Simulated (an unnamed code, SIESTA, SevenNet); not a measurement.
# Random packing of P38S62 (at. %) (64 atoms): one structure in several programs

Aim: run random packing of P38S62 (at. %) (64 atoms) in several programs and set results side by side. A plane-wave run serves as the reference.

Calculated with the unnamed code; Kohn-Sham DFT, PBE, PAW, plane waves.

## Step 1: The starting structure

The cell holds 64 atoms: 24 P and 40 S. Its edges and angles: a = 11.721 Å, b = 11.721 Å, c = 11.721 Å, α = 90.0°, β = 90.0°, γ = 90.0°. 64 atoms (24 P, 40 S) packed at random in a cube at 2.09 g/cm³ and pushed apart as soft spheres; a start for melting by ab initio MD, not an equilibrated structure. Then every atom was moved at random, 0.03 Å r.m.s. a Cartesian component.

## Step 2: Reference: unnamed code, plane waves

The PAW files are the set soft_2.

File input.yaml:

```yaml
crystal:
  lattice:
    - [11.7211, 0.0, 0.0]
    - [0.0, 11.7211, 0.0]
    - [0.0, 0.0, 11.7211]
  atoms:
    - { symbol: P, position: [0.76488, 0.76094, 0.43876] }
    - { symbol: P, position: [0.33124, 0.20238, 0.32416] }
    - { symbol: P, position: [0.9941, 0.14003, 0.75405] }
    - { symbol: P, position: [0.07204, 0.42097, 0.96346] }
    [... 54 atom lines left out ...]
    - { symbol: S, position: [0.3249, 0.2712, 0.8885] }
    - { symbol: S, position: [0.16213, 0.53093, 0.43629] }
    - { symbol: S, position: [0.47448, 0.05446, 0.90121] }
    - { symbol: S, position: [0.85553, 0.09326, 0.38793] }
    - { symbol: S, position: [0.47095, 0.41214, 0.50195] }
    - { symbol: S, position: [0.90497, 0.6539, 0.02159] }
kpoints:
  mp_grid: { grid: [1, 1, 1] }
hamiltonian:
  xc: pbe
scf:
  occupations: { method: fermi_dirac, width: 0.05 }
output:
  forces: true
  eigenvalues: true
```

Launch:

```bash
$ dft run input.yaml --threads 4 --pin off --max-ram 15872MiB --backend cpu --events-out ev --progress --plain --runs-dir out
```

Log:

```text
[...]
Pseudopotentials: kind: paw
Pseudopotential: P, paw, valence charge 5, recommended cutoff 420 eV (normal), P.paw
Pseudopotential: S, paw, valence charge 6, recommended cutoff 420 eV (normal), S.paw
[... 5 lines on functional and potentials left out ...]
Crystal: 64 atoms, lattice volume = 1610.294 Å³
Basis set: ecut = 420 eV, 31439 PW (Γ), exchange–correlation on 160×160×160 points (8 copies of the dense FFT grid, shifted against one another)
Bands: 244, of which v1, the nominal top of the filled ones, is band 180 counted from 1 (179 counted from 0)
Symmetry: 1 space group operations
Space group: P1 (ITA 1), of the structure as read, at distance tolerance 1.2e-4 Å
k-points: 1
[... 5 lines on functional and potentials left out ...]
Initial density: superposition of atomic densities (neutral atoms: chi_scale 0, normalization atom), corrected by the library's trained network
Initial wavefunctions: pseudopotential atomic-orbital guess
[...]
SCF iter   1: F=—  HF=-54156.987677 eV  |F-HF|=—  |Δ(HF+E_count)|=         —  Δρ=6.69e-3  dr2=2.00e0  ethr=1.77e-3  ⟨swp⟩=7.0  Hψ=1205  notcnv=0  defer=1
preconditioner: auto → LDOS  [metal: Δε(μ)=0.091 eV  Ē_g=7.127 eV  σ=0.050 eV  W_gap=0.42  n_scr=250 (ndim 8)  ℏωp=17.6 eV  f_vac=0.017  D(μ)=40.73/eV (n_scr^D=250)  β→1.0]
[...]
SCF iter   9: F=—  HF=-54156.778256 eV  |F-HF|=—  |Δ(HF+E_count)|=   1.22e-7  Δρ=3.84e-6  dr2=6.11e-7  ethr=1.27e-9  ⟨swp⟩=2.0  Hψ=368  notcnv=0  defer=25
SCF iter  10: F=-54156.778256 eV  HF=-54156.778256 eV  |F-HF|=7.13e-8  |Δ(HF+E_count)|=   2.28e-8  Δρ=1.47e-6  dr2=9.29e-8  ethr=2.78e-11  ⟨swp⟩=11.0  Hψ=1117  notcnv=0
SCF 1 converged in 10 iterations: F = -54156.778256 eV  dr2 = 9.29e-8
[...]
SCF converged after 10 iterations
Free energy (F): -54156.778256 eV
Harris-Foulkes:  -54156.778256 eV  (|F-HF|=7.13e-8)
Internal energy: -54156.380323 eV  (E = F + TS)
E sigma→0 (E₀):  -54156.579290 eV
Entropy (-TS):   -0.397933 eV (-6.218 meV/atom)
Fermi energy:    3.659541 eV
--- Per-component energies (eV) ---
[...]
Σ components = -54156.778256   (vs F -54156.778256, Δ=0.00e0)
--- Forces (eV/Å), atoms counted from 1 ---
  atom   1  P     -0.13783171    -0.35972682     0.09248915
  atom   2  P     -0.06878443    -0.82654491    -0.46601773
  atom   3  P     -0.58055346    -0.79439962     0.33993409
  atom   4  P      0.32932152    -0.16680557     0.82544682
[...]
atom  64  S     -0.43944666     0.13648279    -0.39720065
  max |Σ_I F_I| component: 5.22e-5 eV/Å
--- Band table (eV) ---
  k-point 0: bands = ["-11.9918", "-11.4310", "-11.0612", "-10.9723", [... 228 levels ...], "6.0697", "6.2143", "6.2449", "6.2665", "6.3012", "6.4130", "6.5095", "6.5516", "6.6105", "6.6932", "6.7352", "6.8426"]
```

Elapsed: 12 s, on 4 threads of Arm Neoverse V1, shared host; peak memory 1.4 GiB; 43 s of CPU time.

Reading the cycles: dr2 is the Hartree energy of the density residual (eV), the measure of convergence; HF is the Harris–Foulkes estimate of the energy, which meets the free energy F at convergence.

Read from the output:

- free energy: -54156.7783 eV
- free energy per atom: -846.1997 eV/atom
- SCF cycles: 10
- r.m.s. force component: 0.9607 eV/Å
- longest force: 2.979 eV/Å
- Fermi energy: 3.66 eV
- levels partly filled by over 2 per cent: 10

Length of the force by element:

```tsv
element	coordination	atoms	mean length of the force (eV/Å)	spread	least	most
P	all	24	1.46	0.562	0.396	2.53
S	all	40	1.57	0.707	0.291	2.98
```

The levels nearest the highest filled one (over half full), pooled over k-points and spins:

```tsv
level less the highest filled one (eV)	occupation
-0.140	1.95
-0.112	1.92
-0.0784	1.84
-0.0497	1.73
-0.0393	1.68
0	1.41
0.0774	0.676
0.0918	0.554
0.182	0.119
0.199	0.086
0.243	0.036
0.260	0.026
```

## Step 3: The ladder

The programs:
- SIESTA 5.4.2: numerical atomic orbitals, whose automatically made sets are far from complete, with PseudoDojo norm-conserving potentials that we converted to its format (checked against plane waves on the same files for H, C, O, Si, Ge and Ca alone); labels give functional, basis size, energy shift and mesh cutoff.
- SevenNet: machine-learned potential, published weights.

All use the same cell and atoms; the electronic-structure runs use the same k-mesh, and an electronic temperature of 580 K (0.05 eV) where levels are smeared.

Differences are against the plane-wave reference, forces as r.m.s. over components; share is that over the reference's r.m.s. force, slope the least-squares factor from reference forces to these. Total energies of different programs have different zeros and aren't compared.

```tsv
run	Δ force, r.m.s. (meV/Å)	share (%)	slope	cores	CPU time	memory (GiB)
reference	-	-	-	4	43 s	1.4
SIESTA PBE, DZP, shift 0.01 Ry, mesh 250 Ry	147	15.3	0.900	4	-	-
SIESTA PBE, SZ, shift 0.02 Ry, mesh 250 Ry (coarse)	850	88.5	0.513	4	-	-
SevenNet 0 potential	461	48.0	1.057	4	-	-
```

Rows marked coarse were listed beforehand as settings not expected to be converged; some can still land near the reference.

CPU time is summed over cores on a shared host, where runs went side by side, so it is rough.

## Step 4: What came out

```
reference r.m.s. force component                       : 0.961 eV/Å
nearest in forces                                      : SIESTA PBE, DZP, shift 0.01 Ry, mesh 250 Ry, 15 %
farthest in forces                                     : SIESTA PBE, SZ, shift 0.02 Ry, mesh 250 Ry (coarse), 88 %
```

The PBE run in local orbitals, coarse settings apart, differs by 15 % (SIESTA PBE, DZP, shift 0.01 Ry, mesh 250 Ry); basis, grid and potentials can all enter. Machine-learned potentials differ by 48 % (SevenNet 0 potential); they were trained on other programs' data. Runs with settings chosen to be coarse differ by 88 % (SIESTA PBE, SZ, shift 0.02 Ry, mesh 250 Ry), their programs' other errors included. In the reference: 10 levels are partly filled, by over 2 % (at Γ alone): at this level the cell shows no clear gap. Levels of broken or missing bonds inside a gap of the host would look the same. Machine-learned potentials mimic data converged in k, so the reference's own k-point error enters their differences. The electronic-structure runs sample only Γ, in a cell whose shortest periodic width is 12 Å, which is coarse for a cell with partly filled levels.

[Also dropped from logs without a mark: logging warnings of Python, and SIESTA's first energy breakdown and zero terms.]

[Logs are printed without paths, hosts, clocks, repeated set-up lines and the standing remarks that a program may print on its own settings, such as how far it seeks lower states.]

[Hosts, paths, dates, database ids (printed as entryN), source tags and the programs' standing remarks are cut or masked in the printed files.]
